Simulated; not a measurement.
## 1T-SrBrI bilayer (like faces together) in a perpendicular field

What dipole does a perpendicular field induce in the 1T-SrBrI bilayer (like faces together), and does the gap follow? A positive field points along +c.

Main program and level: unnamed code; plane-wave DFT, PBE-D3(BJ), built-in PAW, in the first sound run; inputs show where later runs differ.

## (1) Set-up

The cell holds 6 atoms: 2 I, 2 Sr and 2 Br. Its edges and angles: a = 4.390 Å, b = 4.390 Å, c = 52.581 Å, α = 90.0°, β = 90.0°, γ = 120.0°. Regions: layer 1: 1T-SrBrI, 3 atoms (1 I, 1 Sr and 1 Br); layer 2: 1T-SrBrI, 3 atoms (1 I, 1 Sr and 1 Br). Vacuum lies along c.

## (2) Relaxation

The starting cell is a guess, so the in-plane lattice and the atoms are relaxed first, with the slab cut off from its images along the normal.

input.yaml reads:

```yaml
crystal:
  lattice:
    - [4.390315, 0.0, 0.0]
    - [-2.1951575, 3.8021243206, 0.0]
    - [0.0, 0.0, 52.5809414367]
  atoms:
    - { symbol: I, position: [0.6666666667, 0.3333333333, 0.3974824229] }
    - { symbol: Sr, position: [0.0, 0.0, 0.4365461684] }
    - { symbol: Br, position: [0.3333333333, 0.6666666667, 0.4695707236] }
    - { symbol: I, position: [0.0, 0.0, 0.6025175771] }
    - { symbol: Sr, position: [0.3333333333, 0.6666666667, 0.5634538316] }
    - { symbol: Br, position: [0.6666666667, 0.3333333333, 0.5304292764] }
  periodic: [true, true, false]
kpoints:
  mp_grid: { grid: [12, 12, 1] }
hamiltonian:
  xc: pbe
  dispersion: d3bj
scf:
  occupations: { method: fermi_dirac, width: 0.05 }
  convergence: { dr2_threshold: 1.0e-09 }
relax:
  f_tol: 0.004
  max_steps: 90
  cell: {}
output:
  write_potential: true
  write_density: true
  volumetric_format: npy
```

Started as:

```
dft run input.yaml --threads 4 --pin off --max-ram 12288MiB --backend cpu --events-out ev --progress --plain --runs-dir out
```

Numbers of over 12 decimals in the logs are rounded to 6 here.

Log:

```text
Warning: relax.cell: scf.convergence.dr2_threshold = 1e-9 eV is looser than the 1.38937926598e-10 eV advised for a relaxation that steers and ends on the stress (1e-10 eV for each atom of the cell: 6, times the square of relax.cell.stress_2d_tol = 0.05 N/m over 20.8 Å (the atoms' height at the walk's start and 5 Å past either face), 2.406e-2 GPa, over a crystal's default 0.05). What an SCF threshold leaves in a stress goes as its square root, and in the free energy as the threshold itself, and one threshold admits the most on a small cell: [figures from the program's tests cut] Set scf.convergence.dr2_threshold to 1.38937926598e-10 eV or tighter. [rest of the remark cut]
Engine: dft, x86_64-unknown-linux-gnu
Pseudopotentials: kind: paw
Pseudopotential: I, paw, valence charge 17, recommended cutoff 420 eV (normal), I.paw
Pseudopotential: Sr, paw, valence charge 10, recommended cutoff 420 eV (normal), Sr.paw
Pseudopotential: Br, paw, valence charge 7, recommended cutoff 420 eV (normal), Br.paw
Functional definition: PBE
  parameter kappa = 0.804
  parameter beta = 0.066725
  exchange = pbe_x(kappa = kappa, mu = beta*pi^2/3)
  correlation = pbe_c(beta = beta)
Crystal: 6 atoms, lattice volume = 877.709 Å³
Basis set: ecut = 420 eV, 17281 PW (Γ), exchange–correlation on 60×60×720 points (8 copies of the dense FFT grid, shifted against one another)
Bands: 41, of which v1, the nominal top of the filled ones, is band 34 counted from 1 (33 counted from 0)
Symmetry: 6 space group operations
Space group: P3m1 (ITA 156), of the structure as read, at distance tolerance 9.6e-5 Å
k-points: 19 of 144 (time reversal used)
Non-local potential: I, projectors of the file, l = 0: 2, l = 1: 2, l = 2: 2, l = 3: 2
Non-local potential: Sr, projectors of the file, l = 0: 3, l = 1: 2, l = 2: 2
Non-local potential: Br, projectors of the file, l = 0: 2, l = 1: 2, l = 2: 2
PAW form: soft (Blöchl's): semilocal exchange-correlation on the pseudo side does not see the compensation charge
PAW one-centre angular grid: I, 590 points (default); XC on 64 Gauss nodes
PAW one-centre angular grid: Sr, 110 points (default); XC on 64 Gauss nodes
PAW one-centre angular grid: Br, 110 points (default); XC on 64 Gauss nodes
Initial density: superposition of atomic densities (neutral atoms: chi_scale 0, normalization atom), corrected by the library's trained network
Initial wavefunctions: pseudopotential atomic-orbital guess
Functional: x = pbe(κ = 0.804, μ = 0.219515), c = pbe(β = 0.066725)
SCF iter   1: F=—  HF=-27693.177620 eV  |F-HF|=—  |Δ(HF+E_count)|=         —  Δρ=4.22e-4  dr2=1.18e-2  ethr=1.77e-3  ⟨swp⟩=25.5  Hψ=7311  notcnv=0  defer=1
preconditioner: auto → Resta (q_TF=auto, 1.781 Å⁻¹)  ε∞=1.7  [insulator: Δε(μ)=3.694 eV  Ē_g=8.013 eV  σ=0.050 eV  W_gap=1.00  n_scr=94 (ndim 8)  ℏωp=6.6 eV  f_vac=0.722  D(μ)=0.00/eV (n_scr^D=0)  ε∞_Penn≈1.7  vacuum switching on, ρ_ref=4.7e-3 e/Å³]
SCF iter   2: F=—  HF=-27693.181619 eV  |F-HF|=—  |Δ(HF+E_count)|=   4.00e-3  Δρ=2.64e-4  dr2=2.03e-3  ethr=1.74e-5  ⟨swp⟩=4.8  Hψ=2392  notcnv=0  defer=48
SCF iter   3: F=—  HF=-27693.181642 eV  |F-HF|=—  |Δ(HF+E_count)|=   2.24e-5  Δρ=1.20e-4  dr2=2.03e-4  ethr=2.98e-6  ⟨swp⟩=3.3  Hψ=1469  notcnv=0  defer=48
SCF iter   4: F=—  HF=-27693.181935 eV  |F-HF|=—  |Δ(HF+E_count)|=   2.93e-4  Δρ=4.36e-5  dr2=3.18e-5  ethr=2.99e-7  ⟨swp⟩=3.3  Hψ=1361  notcnv=0  defer=48
SCF iter   5: F=—  HF=-27693.181952 eV  |F-HF|=—  |Δ(HF+E_count)|=   1.71e-5  Δρ=1.40e-5  dr2=1.79e-6  ethr=4.68e-8  ⟨swp⟩=2.3  Hψ=1062  notcnv=0  defer=48
SCF iter   6: F=—  HF=-27693.182158 eV  |F-HF|=—  |Δ(HF+E_count)|=   2.06e-4  Δρ=4.42e-6  dr2=1.46e-7  ethr=2.63e-9  ⟨swp⟩=2.7  Hψ=1454  notcnv=0  defer=48
SCF iter   7: F=—  HF=-27693.182158 eV  |F-HF|=—  |Δ(HF+E_count)|=   2.42e-7  Δρ=1.10e-6  dr2=2.11e-8  ethr=2.15e-10  ⟨swp⟩=2.9  Hψ=1594  notcnv=0  defer=48
SCF iter   8: F=—  HF=-27693.182158 eV  |F-HF|=—  |Δ(HF+E_count)|=   4.82e-8  Δρ=3.21e-7  dr2=1.48e-9  ethr=3.10e-11  ⟨swp⟩=3.9  Hψ=1705  notcnv=0  defer=48
SCF iter   9: F=-27693.182158 eV  HF=-27693.182158 eV  |F-HF|=5.38e-10  |Δ(HF+E_count)|=   2.44e-9  Δρ=1.30e-7  dr2=2.35e-10  ethr=1.47e-12  ⟨swp⟩=11.5  Hψ=5722  notcnv=0
SCF 1 converged in 9 iterations: F = -27693.182158 eV  dr2 = 2.35e-10
  greatest PAW one-centre occupation: 0.999 electrons in one spin orbital (limit 2), on the I atom at site 3 (counted from 0), in its partial waves of l = 2
relax step   1: F+E_penalty+E_count = -27693.18215793 eV  Δ(F+E_penalty+E_count) = +0.000e0 eV  max|allowed force component| = 2.845e-1 eV/Å  Δτ_max = 0.0000 Å  P = +1.375 N/m  Ω = 877.709 Å³  fix = [c, alpha, beta]  reactions: c +0.000 N/m  (9 SCF iters, accepted)
Crystal: 6 atoms, lattice volume = 915.464 Å³
Basis set: ecut = 420 eV, 17965 PW (Γ), exchange–correlation on 60×60×720 points (8 copies of the dense FFT grid, shifted against one another)
Initial density: handed on by an earlier stage of this run
Initial wavefunctions: those handed on with the density
iter 1 solved again at ethr=1.07e-4 eV; its pass at ethr=3.10e-3 eV (dr2=7.28e-2 eV) is discarded
SCF iter   1: F=—  HF=-27693.312318 eV  |F-HF|=—  |Δ(HF+E_count)|=         —  Δρ=2.38e-3  dr2=7.06e-2  ethr=1.07e-4  ⟨swp⟩=3.9  Hψ=6324  notcnv=0
preconditioner: auto → Resta (q_TF=auto, 1.769 Å⁻¹)  ε∞=1.5  [insulator: Δε(μ)=4.044 eV  Ē_g=9.411 eV  σ=0.050 eV  W_gap=1.00  n_scr=94 (ndim 8)  ℏωp=6.9 eV  f_vac=0.730  D(μ)=0.00/eV (n_scr^D=0)  ε∞_Penn≈1.5  vacuum switching on, ρ_ref=6.4e-3 e/Å³]
SCF iter   2: F=—  HF=-27693.300801 eV  |F-HF|=—  |Δ(HF+E_count)|=   1.15e-2  Δρ=1.08e-3  dr2=8.75e-3  ethr=1.04e-4  ⟨swp⟩=4.5  Hψ=1501  notcnv=0
SCF iter   3: F=—  HF=-27693.301207 eV  |F-HF|=—  |Δ(HF+E_count)|=   4.07e-4  Δρ=5.29e-4  dr2=2.31e-3  ethr=1.29e-5  ⟨swp⟩=2.7  Hψ=1215  notcnv=0
SCF iter   4: F=—  HF=-27693.301771 eV  |F-HF|=—  |Δ(HF+E_count)|=   5.64e-4  Δρ=1.04e-4  dr2=6.43e-4  ethr=3.40e-6  ⟨swp⟩=2.5  Hψ=1197  notcnv=0
SCF iter   5: F=—  HF=-27693.301651 eV  |F-HF|=—  |Δ(HF+E_count)|=   1.20e-4  Δρ=4.38e-5  dr2=2.10e-5  ethr=9.45e-7  ⟨swp⟩=2.4  Hψ=1134  notcnv=0
SCF iter   6: F=—  HF=-27693.301679 eV  |F-HF|=—  |Δ(HF+E_count)|=   2.87e-5  Δρ=1.46e-5  dr2=1.62e-6  ethr=3.09e-8  ⟨swp⟩=2.9  Hψ=1466  notcnv=0
SCF iter   7: F=—  HF=-27693.301882 eV  |F-HF|=—  |Δ(HF+E_count)|=   2.03e-4  Δρ=3.59e-6  dr2=9.63e-8  ethr=2.39e-9  ⟨swp⟩=2.3  Hψ=1231  notcnv=0
SCF iter   8: F=—  HF=-27693.301882 eV  |F-HF|=—  |Δ(HF+E_count)|=   1.20e-7  Δρ=6.71e-7  dr2=3.81e-9  ethr=1.42e-10  ⟨swp⟩=3.5  Hψ=1723  notcnv=0
[...]
SCF 3 converged in 10 iterations: F = -27693.349998 eV  dr2 = 2.07e-10
relax step   3: F+E_penalty+E_count = -27693.34999751 eV  Δ(F+E_penalty+E_count) = -4.812e-2 eV  max|allowed force component| = 7.459e-2 eV/Å  Δτ_max = 0.1947 Å  P = +0.940 N/m  Ω = 942.100 Å³  energy of the carried Pulay correction = -9.320e-4 eV  fix = [c, alpha, beta]  reactions: c +0.000 N/m  (10 SCF iters, accepted)
[...]
relax step   4: F+E_penalty+E_count = -27693.37501475 eV  Δ(F+E_penalty+E_count) = -2.502e-2 eV  max|allowed force component| = 8.244e-3 eV/Å  Δτ_max = 0.1976 Å  P = +0.247 N/m  Ω = 974.164 Å³  energy of the carried Pulay correction = -1.372e-3 eV  fix = [c, alpha, beta]  reactions: c +0.000 N/m  (10 SCF iters, accepted)
[...]
relax step   5: F+E_penalty+E_count = -27693.37677259 eV  Δ(F+E_penalty+E_count) = -1.758e-3 eV  max|allowed force component| = 4.552e-3 eV/Å  Δτ_max = 0.0364 Å  P = +0.009 N/m  Ω = 986.742 Å³  energy of the carried Pulay correction = -1.540e-3 eV  fix = [c, alpha, beta]  reactions: c +0.000 N/m  (8 SCF iters, accepted)
[...]
relax step   6: F+E_penalty+E_count = -27693.37678288 eV  Δ(F+E_penalty+E_count) = -1.028e-5 eV  max|allowed force component| = 3.937e-3 eV/Å  Δτ_max = 0.0111 Å  P = +0.002 N/m  Ω = 987.773 Å³  energy of the carried Pulay correction = -1.554e-3 eV  fix = [c, alpha, beta]  reactions: c +0.000 N/m  (7 SCF iters, accepted)
[...]
relax step   7: F+E_penalty+E_count = -27693.37812842 eV  Δ(F+E_penalty+E_count) = -1.346e-3 eV  max|allowed force component| = 4.077e-3 eV/Å  Δτ_max = 0.0000 Å  P = +0.003 N/m  Ω = 987.773 Å³  fix = [c, alpha, beta]  reactions: c +0.000 N/m  stress off target by 3.49e-3 N/m on what of the cell is left free  SCF on the basis re-selected at this cell (its energy is not comparable with the rows above)  (7 SCF iters)
[...]
relax step   8: F+E_penalty+E_count = -27693.37813190 eV  Δ(F+E_penalty+E_count) = -3.484e-6 eV  max|allowed force component| = 1.219e-3 eV/Å  Δτ_max = 0.0018 Å  P = -0.002 N/m  Ω = 987.773 Å³  fix = [c, alpha, beta]  reactions: c -0.000 N/m  (5 SCF iters, accepted)
iter 1 solved again at ethr=2.21e-6 eV; its pass at ethr=3.10e-3 eV (dr2=1.51e-3 eV) is discarded
SCF iter   1: F=—  HF=-27693.377986 eV  |F-HF|=—  |Δ(HF+E_count)|=         —  Δρ=1.96e-6  dr2=3.80e-8  ethr=2.21e-6  ⟨swp⟩=5.2  Hψ=9868  notcnv=0
eigensolver tolerance schedule: the retry pair's looser diagonalisation over-reported the residual by 39626.07 of it (diagonalisation noise at an unbounded share of the residual, at the tolerance the schedule requests for it); recorded, not acted on — ethr = c·dr2/N_el stays at c = 1.0e-1
preconditioner: auto → Resta (q_TF=auto, 1.747 Å⁻¹)  ε∞=1.6  [insulator: Δε(μ)=4.251 eV  Ē_g=8.075 eV  σ=0.050 eV  W_gap=1.00  n_scr=106 (ndim 8)  ℏωp=6.3 eV  f_vac=0.745  D(μ)=0.00/eV (n_scr^D=0)  ε∞_Penn≈1.6  vacuum switching on, ρ_ref=4.7e-3 e/Å³]
SCF iter   2: F=—  HF=-27693.378132 eV  |F-HF|=—  |Δ(HF+E_count)|=   1.46e-4  Δρ=1.36e-6  dr2=3.08e-8  ethr=5.59e-11  ⟨swp⟩=6.9  Hψ=3591  notcnv=0
SCF iter   3: F=—  HF=-27693.378132 eV  |F-HF|=—  |Δ(HF+E_count)|=   8.59e-9  Δρ=8.00e-7  dr2=7.50e-9  ethr=4.53e-11  ⟨swp⟩=2.0  Hψ=909  notcnv=0
SCF iter   4: F=—  HF=-27693.378132 eV  |F-HF|=—  |Δ(HF+E_count)|=   1.74e-9  Δρ=4.39e-7  dr2=1.73e-9  ethr=1.10e-11  ⟨swp⟩=3.0  Hψ=1576  notcnv=0
SCF iter   5: F=—  HF=-27693.378132 eV  |F-HF|=—  |Δ(HF+E_count)|=  8.37e-11  Δρ=3.08e-7  dr2=1.04e-9  ethr=1.47e-12  ⟨swp⟩=18.5  Hψ=6385  notcnv=0
SCF iter   6: F=-27693.378132 eV  HF=-27693.378132 eV  |F-HF|=1.16e-10  |Δ(HF+E_count)|=  3.13e-10  Δρ=6.35e-8  dr2=4.89e-11  ethr=1.47e-12  ⟨swp⟩=9.4  Hψ=4883  notcnv=0
SCF 9 converged in 6 iterations: F = -27693.378132 eV  dr2 = 4.89e-11
relax step   9: F+E_penalty+E_count = -27693.37813190 eV  Δ(F+E_penalty+E_count) = -5.821e-10 eV  max|allowed force component| = 1.221e-3 eV/Å  Δτ_max = 0.0000 Å  P = -0.002 N/m  Ω = 987.773 Å³  fix = [c, alpha, beta]  reactions: c -0.000 N/m  stress off target by 1.65e-3 N/m on what of the cell is left free  SCF on the basis re-selected at this cell (its energy is not comparable with the rows above)  (6 SCF iters)
basis re-selected at this cell: Δ(F+E_penalty+E_count) = -5.821e-10 eV, ΔP = -0.000 N/m vs the last step (what re-selecting the basis moved, of the pressure what is left beyond the Pulay correction that the steps carried, after the strain that the cell walked since its last selection, with what the two solves' SCF thresholds leave and, on support functions, any second-order correction that the steps lacked; it is no  [...]
WARN: The output density's exchange-correlation potential varies sharply where the density is thin. Do not read a vacuum level from v_tot or v_xc, or from such a field of the output density. On a cell that repeats whose density bears no net charge and no dipole along the vacuum's axis use v_es (v_loc + v_h of the components); under efield.dipole_correction with no amplitude use v_es + v_field, which holds any externa [...]
SCF converged after 6 iterations
Free energy (F): -27693.378132 eV
Harris-Foulkes:  -27693.378132 eV  (|F-HF|=1.16e-10)
Internal energy: -27693.378132 eV  (E = F + TS)
E sigma→0 (E₀):  -27693.378132 eV
Fermi energy:    -4.807359 eV
--- Per-component energies (eV) ---
  E_band       = -1775.888310
  E_kinetic    = 1134.912908
  E_local      = -202035.683560  (includes V_loc(G=0)·N_el)
  E_nonlocal   = 364.128122
  E_hartree    = 100245.250094
  E_xc         = -1132.879695
  E_vxc        = -789.666035  (∫ρ·V_xc dr)
  E_paw        = -19516.447917  (= ΣΔE_a)
  E_vpaw       = -940.079890  (= ΣTr[D̂ρ^β])
  E_aug_tail   = -0.000027  (compensation charges beyond the density's cutoff)
  E_ewald      = 93248.580081
  E_disp       = -1.238137  (pairwise vdW)
  E_smearing   = -0.000000  (= −TS)
  E_closure    = 0.000000  (closes the sum)
  Σ components = -27693.378132   (vs F -27693.378132, Δ=0.00e0)
--- Forces (eV/Å), atoms counted from 1 ---
  atom   1  I      0.00000000     0.00000000     0.00122102
  atom   2  Sr    -0.00000000    -0.00000000    -0.00097902
  atom   3  Br     0.00000000    -0.00000000    -0.00030281
  atom   4  I      0.00000000     0.00000000    -0.00118174
  atom   5  Sr     0.00000000    -0.00000000     0.00090345
  atom   6  Br     0.00000000    -0.00000000     0.00033969
  max |Σ_I F_I| component: 5.86e-7 eV/Å
--- 2D stress c σ (N/m, compression-positive) ---
       -0.001646       0.000000       0.000000
        0.000000      -0.001646      -0.000000
        0.000000      -0.000000      -0.000000
  P = ½ c Tr σ = -0.0016 N/m
--- Band table (eV; the first three rows and the last of 19) ---
  k-point 0: bands = [... 30 lower, -7.0989, -7.0989, -6.9407, -6.9407, -2.6747, -2.0176 (-2.0176°), -1.7679 (-1.7679°), -1.7679 (-1.7679°), ... 3 higher]
  k-point 1: bands = [... 30 lower, -7.1598, -7.1258, -7.0105, -6.9674, -2.5131, -1.9554 (-1.9554°), -1.8223 (-1.8223°), -1.7140 (-1.7140°), ... 3 higher]
  k-point 2: bands = [... 30 lower, -7.3665, -7.1953, -7.1080, -7.0370, -2.2313, -2.0991, -1.8391, -1.4623, ... 3 higher]
  k-point 18: bands = [... 30 lower, -7.7314, -7.6270, -7.5643, -7.4153, -1.5738, -1.5528, -1.4377, -1.3580, ... 3 higher]
  ° read free of the cell's end (the report's vacuum.weakly_bound_levels)
--- Relaxed structure (7 steps of the walk, 7 accepted, 2 SCFs on fresh bases) ---
  F+E_penalty+E_count = -27693.37813190 eV   max|allowed force component| = 1.221e-3 eV/Å   (the final SCF, on the basis selected at the relaxed cell)
  cell:  # Å, volume = 987.7733 Å³
    - [4.657460, 0.0, 0]
    - [-2.328730, 4.033479, 0]
    - [0, 0, 52.5809414367]
  atoms:
    - { symbol: I, position: [0.666667, 0.333333, 0.409394] }
    - { symbol: Sr, position: [0, 0, 0.444947] }
    - { symbol: Br, position: [0.333333, 0.666667, 0.473069] }
    - { symbol: I, position: [0, 0, 0.590572] }
    - { symbol: Sr, position: [0.333333, 0.666667, 0.555017] }
    - { symbol: Br, position: [0.666667, 0.333333, 0.527002] }
```

Elapsed: 2.4 min, on 4 threads of Intel Xeon Platinum 8488C (Sapphire Rapids), shared host; peak memory 1.7 GiB; 9.5 min of CPU time.

Step by step:

| step | energy less that of the first step (eV) | largest force component (eV/Å) | volume (Å³) |
| --- | --- | --- | --- |
| 1 | 0.0000 | 0.2845 | 877.71 |
| 2 | -0.1197 | 0.0949 | 915.46 |
| 3 | -0.1678 | 0.0746 | 942.10 |
| 4 | -0.1929 | 0.0082 | 974.16 |
| 5 | -0.1946 | 0.0046 | 986.74 |
| 6 | -0.1946 | 0.0039 | 987.77 |
| 7* | -0.1960 | 0.0041 | 987.77 |
| 8 | -0.1960 | 0.0012 | 987.77 |
| 9* | -0.1960 | 0.0012 | 987.77 |

Relaxation steps marked * repeat the geometry before them on a plane-wave basis chosen anew for their cell, so energy and pressure can jump there.

Forces are held to the 6 operations that the run works with; a distortion that breaks them can't arise in this run.

| cell as run | before | after | change |
| --- | --- | --- | --- |
| a (Å) | 4.390 | 4.657 | +6.1 % |
| b (Å) | 4.390 | 4.657 | +6.1 % |

The atoms that moved most (Å, along periodic axes as changes of fractional coordinates times the final cell, across vacuum about the mean position):

| atom | dx | dy | dz | length |
| --- | --- | --- | --- | --- |
| I4 | 0.000 | 0.000 | -0.628 | 0.628 |
| I1 | 0.000 | 0.000 | 0.626 | 0.626 |
| Sr5 | 0.000 | 0.000 | -0.444 | 0.444 |
| Sr2 | 0.000 | 0.000 | 0.442 | 0.442 |
| Br3 | 0.000 | 0.000 | 0.184 | 0.184 |
| Br6 | 0.000 | 0.000 | -0.180 | 0.180 |

Final coordinates:

```xyz
6
Lattice="4.6575 0.0000 0.0000 -2.3287 4.0335 0.0000 0.0000 0.0000 52.5809" Properties=species:S:1:pos:R:3
I     2.3287    1.3445   21.5263
Sr    0.0000    0.0000   23.3957
Br    0.0000    2.6890   24.8744
I     0.0000    0.0000   31.0528
Sr    0.0000    2.6890   29.1833
Br    2.3287    1.3445   27.7103
```

This step gave:

```
gap on the k-mesh : 4.251 eV
```

The lattice constant a goes from 4.390 to 4.657 Å.

(Continued in part 2 of 4.)

[Logs are printed without paths, hosts, clocks, repeated set-up lines and the standing remarks that a program may print on its own settings, such as how far it seeks lower states.]

[Hosts, paths, dates, database ids (printed as entryN), source tags and the programs' standing remarks are cut or masked in the printed files.]

[Maps of the electrostatic potential energy from the program leave out the sawtooth potential of an applied field or a dipole correction, so their vacuum need not be flat; planar profiles and work functions include it.]
